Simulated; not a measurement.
## As2PtS2 (heterobilayer): the gap up the ladder of methods

Which level of theory is worth its cost for the gap of As2PtS2 (heterobilayer)?

Main program and level: unnamed code; density functionals, hybrids and G0W0, plane waves, PAW.

## (1) Starting point

The cell holds 5 atoms: 1 Pt, 2 S and 2 As. Cell: a = 3.601 Å, b = 3.601 Å, c = 35.100 Å, α = 90.0°, β = 90.0°, γ = 120.0°. Regions: layer 1 (PtS2), 3 atoms (1 Pt and 2 S); layer 2 (As-hc), 2 atoms (2 As). Vacuum lies along c.

The structure was relaxed with PBE-D3(BJ). At the settings of the band run the largest force is still 0.13 eV/Å. The runs that relaxed it are not among those shown. Spin-orbit coupling is left out unless a step names it. The Coulomb interaction is cut off across the vacuum.

## (2) PBE on the 6×6×1 mesh

The cheap functional maps the bands first; the places of the edges decide which points the dearer methods must see.

This step: DFT, PBE, plane waves, PAW; PAW set soft_1.

Contents of input.yaml:

```yaml
crystal:
  lattice:
    - [3.6008887354, 0.0, 0.0]
    - [-1.8004443677, 3.1184611211, 0.0]
    - [0.0, 0.0, 35.1]
  atoms:
    - { symbol: Pt, position: [0.0, 0.0, 0.4502861351] }
    - { symbol: S, position: [0.3333333333, 0.6666666667, 0.4844125448] }
    - { symbol: S, position: [0.6666666667, 0.3333333333, 0.4152999303] }
    - { symbol: As, position: [0.0, 0.0, 0.5847000697] }
    - { symbol: As, position: [0.6666666667, 0.3333333333, 0.545929321] }
  periodic: [true, true, false]
kpoints:
  mp_grid: { grid: [6, 6, 1] }
  band_path:
    path:
      - [0, 0, 0]
      - [0.5, 0, 0]
      - [0.3333333333333, 0.3333333333333, 0]
      - [0, 0, 0]
    npoints: 10
hamiltonian:
  xc: pbe
  pseudopotentials: { kind: paw, paw: { folder: soft_1 } }
scf:
  occupations: { method: fermi_dirac, width: 0.02 }
  n_extra_bands: 5
output:
  eigenvalues: true
  forces: true
  stress: true
  write_density: true
  write_potential: true
  elf: true
  volumetric_format: npy
```

On the command line:

```console
$ dft run input.yaml --threads 4 --pin off --max-ram 17510MiB --backend cpu --events-out ev --progress --plain --runs-dir out
```

Numbers of over 12 decimals in the logs are rounded to 6 here.

Log:

```text
scf.n_extra_bands = 5 over 30 filled bands (N_el = 60.0): the run solves 35 bands
Engine: dft, aarch64-unknown-linux-gnu
Pseudopotentials: kind: paw
Pseudopotential: Pt, paw, valence charge 18, recommended cutoff 420 eV (normal), soft_1/Pt.paw
Pseudopotential: S, paw, valence charge 6, recommended cutoff 420 eV (normal), soft_1/S.paw
Pseudopotential: As, paw, valence charge 15, recommended cutoff 420 eV (normal), soft_1/As.paw
Functional definition: PBE
  parameter kappa = 0.804
  parameter beta = 0.066725
  exchange = pbe_x(kappa = kappa, mu = beta*pi^2/3)
  correlation = pbe_c(beta = beta)
Crystal: 5 atoms, lattice volume = 394.146 Å³
Basis set: ecut = 420 eV, 7593 PW (Γ), exchange–correlation on 50×50×480 points (8 copies of the dense FFT grid, shifted against one another)
Bands: 35, of which v1, the nominal top of the filled ones, is band 30 counted from 1 (29 counted from 0)
Symmetry: 6 space group operations
Space group: P3m1 (ITA 156), of the structure as read, at distance tolerance 7.3e-5 Å
k-points: 7 of 36 (time reversal used)
Non-local potential: Pt, projectors of the file, l = 0: 3, l = 1: 2, l = 2: 2, l = 3: 1
Non-local potential: S, projectors of the file, l = 0: 2, l = 1: 2, l = 2: 1
Non-local potential: As, projectors of the file, l = 0: 2, l = 1: 2, l = 2: 3, l = 3: 1
PAW form: soft (Blöchl's): semilocal exchange-correlation on the pseudo side does not see the compensation charge
PAW one-centre angular grid: Pt, 590 points (default); XC on 64 Gauss nodes
PAW one-centre angular grid: S, 110 points (default); XC on 64 Gauss nodes
PAW one-centre angular grid: As, 590 points (default); XC on 64 Gauss nodes
Initial density: superposition of atomic densities (neutral atoms: chi_scale 0, normalization atom)
Initial wavefunctions: pseudopotential atomic-orbital guess
Functional: x = pbe(κ = 0.804, μ = 0.219515), c = pbe(β = 0.066725)
SCF iter   1: F=—  HF=-24043.421630 eV  |F-HF|=—  |Δ(HF+E_count)|=         —  Δρ=3.92e-2  dr2=8.00e0  ethr=3.10e-3  ⟨swp⟩=15.4  Hψ=1652  notcnv=0
preconditioner: auto → Resta (q_TF=auto, 1.994 Å⁻¹)  ε∞=2.6  [insulator: Δε(μ)=1.160 eV  Ē_g=8.252 eV  σ=0.020 eV  W_gap=1.00  n_scr=22 (ndim 8)  ℏωp=10.6 eV  f_vac=0.725  D(μ)=0.00/eV (n_scr^D=0)  ε∞_Penn≈2.6  vacuum switching on, ρ_ref=4.9e-3 e/Å³]
SCF iter   2: F=—  HF=-24043.184164 eV  |F-HF|=—  |Δ(HF+E_count)|=   2.37e-1  Δρ=2.55e-2  dr2=1.45e1  ethr=3.10e-3  ⟨swp⟩=4.6  Hψ=753  notcnv=0  defer=7
preconditioner: auto → LDOS  [metal: Δε(μ)=0.063 eV  Ē_g=8.826 eV  σ=0.020 eV  W_gap=0.47  n_scr=22 (ndim 8)  ℏωp=10.6 eV  f_vac=0.727  D(μ)=2.79/eV (n_scr^D=12)  β→1.0]
SCF iter   3: F=—  HF=-24042.097647 eV  |F-HF|=—  |Δ(HF+E_count)|=    1.09e0  Δρ=6.72e-3  dr2=1.28e-1  ethr=3.10e-3  ⟨swp⟩=4.0  Hψ=550  notcnv=0  defer=4
SCF iter   4: F=—  HF=-24042.139557 eV  |F-HF|=—  |Δ(HF+E_count)|=   4.19e-2  Δρ=3.49e-3  dr2=3.78e-1  ethr=2.14e-4  ⟨swp⟩=4.6  Hψ=676  notcnv=0  defer=4
SCF iter   5: F=—  HF=-24042.099205 eV  |F-HF|=—  |Δ(HF+E_count)|=   4.04e-2  Δρ=1.31e-3  dr2=4.55e-2  ethr=2.14e-4  ⟨swp⟩=5.0  Hψ=490  notcnv=0  defer=5
SCF iter   6: F=—  HF=-24042.094216 eV  |F-HF|=—  |Δ(HF+E_count)|=   4.99e-3  Δρ=3.66e-4  dr2=1.37e-3  ethr=7.58e-5  ⟨swp⟩=3.1  Hψ=370  notcnv=0  defer=4
SCF iter   7: F=—  HF=-24042.094400 eV  |F-HF|=—  |Δ(HF+E_count)|=   1.84e-4  Δρ=2.16e-4  dr2=4.53e-4  ethr=2.29e-6  ⟨swp⟩=3.6  Hψ=601  notcnv=0  defer=4
SCF iter   8: F=—  HF=-24042.094335 eV  |F-HF|=—  |Δ(HF+E_count)|=   6.50e-5  Δρ=7.06e-5  dr2=5.84e-5  ethr=7.56e-7  ⟨swp⟩=3.0  Hψ=438  notcnv=0  defer=4
SCF iter   9: F=—  HF=-24042.094400 eV  |F-HF|=—  |Δ(HF+E_count)|=   6.42e-5  Δρ=2.48e-5  dr2=1.06e-5  ethr=9.74e-8  ⟨swp⟩=3.3  Hψ=528  notcnv=0  defer=4
SCF iter  10: F=—  HF=-24042.094399 eV  |F-HF|=—  |Δ(HF+E_count)|=   6.39e-7  Δρ=8.28e-6  dr2=6.97e-7  ethr=1.77e-8  ⟨swp⟩=3.1  Hψ=463  notcnv=0  defer=4
SCF iter  11: F=-24042.094399 eV  HF=-24042.094399 eV  |F-HF|=6.27e-8  |Δ(HF+E_count)|=   1.14e-7  Δρ=2.31e-6  dr2=8.51e-8  ethr=1.67e-10  ⟨swp⟩=21.9  Hψ=2945  notcnv=0
SCF 1 converged in 11 iterations: F = -24042.094399 eV  dr2 = 8.51e-8
[...]
NSCF: frozen V_eff on 31 k-points
WARN: The input density's exchange-correlation potential varies sharply where the density is thin. Do not read a vacuum level from v_tot or v_xc, or from such a field of the output density. On a cell that repeats whose density bears no net charge and no dipole along the vacuum's axis use v_es (v_loc + v_h of the components); under efield.dipole_correction with no amplitude use v_es + v_field, which holds any external [...]
SCF converged after 11 iterations
Free energy (F): -24042.094399 eV
Harris-Foulkes:  -24042.094399 eV  (|F-HF|=6.27e-8)
Internal energy: -24042.094399 eV  (E = F + TS)
E sigma→0 (E₀):  -24042.094399 eV
Entropy (-TS):   -0.000000 eV (-0.000 meV/atom)
Fermi energy:    -4.655196 eV
--- Per-component energies (eV) ---
  E_band       = -1726.628017
  E_kinetic    = 999.340403
  E_local      = -187763.252153  (includes V_loc(G=0)·N_el)
  E_nonlocal   = -513.847783
  E_hartree    = 93347.544459
  E_xc         = -549.961529
  E_vxc        = -582.967190  (∫ρ·V_xc dr)
  E_paw        = -14727.218024  (= ΣΔE_a)
  E_vpaw       = -561.026657  (= ΣTr[D̂ρ^β])
  E_aug_tail   = 0.001120  (compensation charges beyond the density's cutoff)
  E_ewald      = 85165.299108
  E_smearing   = -0.000000  (= −TS)
  E_closure    = -0.000000  (closes the sum)
  Σ components = -24042.094399   (vs F -24042.094399, Δ=0.00e0)
--- Forces (eV/Å), atoms counted from 1 ---
  atom   1  Pt     0.00000000     0.00000000    -0.10596496
  atom   2  S     -0.00000000     0.00000000    -0.02653838
  atom   3  S      0.00000000     0.00000000    -0.10704593
  atom   4  As     0.00000000    -0.00000000     0.13399602
  atom   5  As     0.00000000     0.00000000     0.10566921
  max |Σ_I F_I| component: 1.16e-4 eV/Å
--- 2D stress c σ (N/m, compression-positive) ---
        2.491872       0.000000       0.000000
        0.000000       2.491872       0.000000
        0.000000       0.000000       0.000000
  P = ½ c Tr σ = 2.4919 N/m
--- Band table (eV; the first three rows and the last of 7) ---
  k-point 0: bands = [... 26 lower, -6.6893, -5.7727, -5.7727, -4.9104, -3.2979, -3.2979, -3.2018, -2.0445, ... 1 higher]
  k-point 1: bands = [... 26 lower, -6.7559, -6.3607, -6.2812, -5.2413, -3.8459, -3.5474, -2.9491, -1.4592, ... 1 higher]
  k-point 2: bands = [... 26 lower, -7.5228, -6.9794, -6.9365, -5.9173, -4.3599, -3.5964, -2.9439, -1.6359, ... 1 higher]
  k-point 6: bands = [... 26 lower, -7.9129, -7.3056, -7.0874, -6.7993, -4.3356, -3.8073, -2.5449, -1.1838, ... 1 higher]
```

Elapsed: 8.9 s, on 4 threads of Arm Neoverse V1, shared host; peak memory 0.8 GiB; 34 s of CPU time.

The column dr2 measures how far the density is from self-consistency, as an energy; F and HF (Harris–Foulkes) agree once it is small.

Numbers from this step:

| Property | Result |
| --- | --- |
| filled bands | 30 |
| gap | 0.3449 eV |
| valence top at | k = (0.033, 0.033, 0.000) |
| conduction bottom at | k = (0.300, 0.000, 0.000) |
| least direct gap | 0.9843 eV |
| cell height | 35.10 Å |
| thickness between outer atoms | 5.946 Å |
| ionisation potential (top face) | 4.476 eV |
| electron affinity (top face) | 4.131 eV |

The gap is indirect, with the least direct gap 0.64 eV higher.

## (3) PBE+SOC on the 6×6×1 mesh

Spin-orbit coupling can split or shift the edges; a non-collinear run measures by how much.

This step: DFT, PBE with spin-orbit coupling, plane waves, PAW; PAW set soft_1.

input.yaml: that of step 2 with these lines changed.

```diff
@@ -16,13 +16,18 @@
     path:
-      - [0, 0, 0]
-      - [0.5, 0, 0]
-      - [0.3333333333333, 0.3333333333333, 0]
-      - [0, 0, 0]
-    npoints: 10
+      - [0.0, 0.0, 0.0]
+      - [0.5, 0.0, 0.0]
+      - [0.3333333333, 0.3333333333, 0.0]
+      - [0.0333333333, 0.0333333333, 0.0]
+      - [0.3, 0.0, 0.0]
+      - [0.1, 0.1, 0.0]
+    npoints: 1
 hamiltonian:
   xc: pbe
-  pseudopotentials: { kind: paw, paw: { folder: soft_1 } }
+  pseudopotentials: { kind: paw_fr, paw: { folder: soft_1 } }
 scf:
   occupations: { method: fermi_dirac, width: 0.02 }
-  n_extra_bands: 5
+  n_extra_bands: 10
+magnetization:
+  noncollinear: true
+  spin_orbit: true
 output:
@@ -31,5 +36 @@
   stress: true
-  write_density: true
-  write_potential: true
-  elf: true
-  volumetric_format: npy
```

Log:

```text
[...]
non-collinear run that drives no moment, with spin-orbit: no starting moment large enough to seed its density (crystal.atoms[].spin), no starting occupations that ask for one, no magnetisation constraint and no magnetic field, so the semilocal B_xc is pinned to zero
Crystal: 5 atoms, lattice volume = 394.146 Å³
Basis set: ecut = 420 eV, 7593 PW (Γ), exchange–correlation on 50×50×480 points (8 copies of the dense FFT grid, shifted against one another)
Bands: 70, of which v1, the nominal top of the filled ones, is band 60 counted from 1 (59 counted from 0)
Symmetry: 6 space group operations + 6 with time reversal
[...]
k-points: 7 of 36 (time reversal used)
Projection manifold: j_resolved (fully-relativistic pseudo-atomic orbitals)
[...]
atom   1  Pt     0.00000000     0.00000000    -0.12158561
  atom   2  S     -0.00000000     0.00000000    -0.00932118
  atom   3  S      0.00000000    -0.00000000    -0.12163871
  atom   4  As    -0.00000000     0.00000000     0.13680848
  atom   5  As     0.00000000     0.00000000     0.11568598
  max |Σ_I F_I| component: 5.10e-5 eV/Å
--- 2D stress c σ (N/m, compression-positive) ---
        2.513868       0.000000       0.000000
       -0.000000       2.513868       0.000000
        0.000000       0.000000       0.000000
  P = ½ c Tr σ = 2.5139 N/m
--- Band table (eV; the first three rows and the last of 7) ---
  k-point 0: bands = [... 56 lower, -5.6459, -5.6459, -4.8964, -4.8964, -3.4043, -3.4043, -3.2481, -3.2481, ... 6 higher]
  k-point 1: bands = [... 56 lower, -6.2670, -6.2573, -5.2950, -5.1734, -3.9031, -3.8174, -3.5315, -3.5169, ... 6 higher]
  k-point 2: bands = [... 56 lower, -6.8405, -6.7613, -5.9182, -5.9013, -4.3573, -4.3251, -3.5942, -3.5935, ... 6 higher]
  k-point 6: bands = [... 56 lower, -7.1974, -6.9141, -6.8966, -6.7169, -4.3837, -4.2398, -3.8413, -3.7416, ... 6 higher]
[key lines of the parts left out:]
SCF converged after 10 iterations
Magnetization: |M| = 0.0000 μB,  M = (+0.0000, +0.0000, +0.0000) μB
Free energy (F): -24077.041913 eV
Fermi energy:    -4.648533 eV
```

Elapsed: 34 s, on 4 threads; peak memory 2.2 GiB.

Numbers from this step:

```
gap                             : 0.3117 eV
valence top at                  : k = (0.033, 0.033, 0.000)
conduction bottom at            : k = (0.300, 0.000, 0.000)
least direct gap                : 0.8377 eV
cell height                     : 35.10 Å
thickness between outer atoms   : 5.946 Å
ionisation potential (top face) : 4.440 eV
electron affinity (top face)    : 4.129 eV
```

The gap stands −0.03 eV against PBE.

## (4) HSE06 on the 6×6×1 mesh

HSE06 mixes in a quarter of exact exchange at short range. Exchange couples all pairs of k points, which makes a full band path dear, so levels are read on the mesh and at chosen points.

This step: DFT, HSE06, plane waves, PAW; PAW set soft_1.

input.yaml: that of step 3 with these lines changed.

```diff
@@ -24,13 +24,8 @@
 hamiltonian:
-  xc: pbe
-  pseudopotentials: { kind: paw_fr, paw: { folder: soft_1 } }
+  xc: hse06
+  pseudopotentials: { kind: paw, paw: { folder: soft_1 } }
 scf:
-  occupations: { method: fermi_dirac, width: 0.02 }
-  n_extra_bands: 10
-magnetization:
-  noncollinear: true
-  spin_orbit: true
+  occupations: { method: fixed }
+  n_extra_bands: 5
 output:
   eigenvalues: true
-  forces: true
-  stress: true
```

Log:

```text
[...]
davidson cushion auto → on  (no smearing: the cushion is to keep the highest requested band from converging to the state above it; pin scf.eigensolver.cushion to override)
Crystal: 5 atoms, lattice volume = 394.146 Å³
Basis set: ecut = 420 eV, 7593 PW (Γ)
Bands: 35, of which v1, the nominal top of the filled ones, is band 30 counted from 1 (29 counted from 0)
Symmetry: 6 space group operations
[...]
k-points: 7 of 36 (time reversal used)
[...]
k-point 0: bands = [... 26 lower, -7.2872, -6.2184, -6.2184, -5.1115, -3.1616, -3.1616, -2.9114, -1.6978, ... 1 higher]
  k-point 1: bands = [... 26 lower, -7.4037, -7.1013, -6.8195, -5.5674, -3.7464, -3.4006, -2.6967, -1.0460, ... 1 higher]
  k-point 2: bands = [... 26 lower, -8.3077, -7.7984, -7.6819, -6.3621, -4.2307, -3.4299, -2.7101, -1.2881, ... 1 higher]
  k-point 6: bands = [... 26 lower, -8.6810, -8.1086, -7.9391, -7.7029, -4.1943, -3.6014, -2.2677, -0.7651, ... 1 higher]
  the weakly bound empty levels are not read free of the cell's end (exact_exchange)
[key lines of the parts left out:]
Free energy (F): -24047.460352 eV
Fermi energy:    -5.111469 eV
```

Elapsed: 2.8 min, on 4 threads; peak memory 6.2 GiB; 11 min of CPU time.

Numbers from this step:

- gap: 0.7155 eV
- valence top at: k = (0.033, 0.033, 0.000)
- conduction bottom at: k = (0.300, 0.000, 0.000)
- least direct gap: 1.414 eV
- ionisation potential (top face): 4.753 eV
- electron affinity (top face): 4.037 eV

The gap stands +0.37 eV against PBE.

(Part 1 of 2 ends here.)

[Paths, hosts, dates, memory and timing lines, banners, echoed tables and standing remarks are left out of the program output.]

[Logs are printed without paths, hosts, clocks, repeated set-up lines and the standing remarks that a program may print on its own settings, such as how far it seeks lower states.]

[Runs of the session that timed out or met a known fault of the program may be left out.]

[Cells called generated may have been cut or substituted from an entry of the Crystallography Open Database or the Materials Project.]

[Hosts, paths, dates, database ids (printed as entryN), source tags and the programs' standing remarks are cut or masked in the printed files.]
